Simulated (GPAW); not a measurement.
Entries from a set of simulations; values are calculated unless marked as measured.

```json
{"subject": "A 7-layer slab of Sr(111): simulated STM images", "lattice_ang": [[4.2992, 0.0, 0.0], [2.1496, 3.7232, 0.0], [0.0, 0.0, 35.0617]], "atoms": [["Sr", 0.0, 0.0, 0.1996], ["Sr", 0.3333, 0.3333, 0.2998], ["Sr", 0.6667, 0.6667, 0.3999], ["Sr", 1.0, 0.0, 0.5], ["Sr", 0.3333, 0.3333, 0.6002], ["Sr", 0.6667, 0.6667, 0.7011], ["Sr", 1.0, 1.0, 0.7992]], "method": "GPAW, PAW setups; slab in vacuum (and 1 further level or step)", "program": "GPAW 26.7.0", "settings_of_one_run": "mode pw, cutoff 400 eV, PBE, k mesh (9, 9), fermi-dirac smearing, smearing width 0.1 eV, nbands 160, dipole on, probe 4.8 Å, height 3 Å, STM (-1.5, 2) V", "cost": "3 runs, 79 min in all on 1 thread of AMD EPYC (Zen 3), shared host (the runs of this entry)", "notes": "The images are of Tersoff-Hamann type: an s-wave tip, no tip-sample forces, heights closer than in a microscope. The in-plane lattice was kept as typed, which isn’t the functional’s own and leaves some strain; spin-orbit coupling and temperature are left out.", "results": {"work_function_upper_and_lower_face": "2.692 and 2.708 eV", "dipole_along_the_normal": "0.00145 e Å", "corrugation_at_minus_1p5_v": "0.0203 Å", "corrugation_at_2_v": "0.102 Å"}}
```

[Logs are printed without paths, hosts, clocks, repeated set-up lines and the standing remarks that a program may print on its own settings, such as how far it seeks lower states.]

[Hosts, paths, dates, database ids (printed as entryN), source tags and the programs' standing remarks are cut or masked in the printed files.]
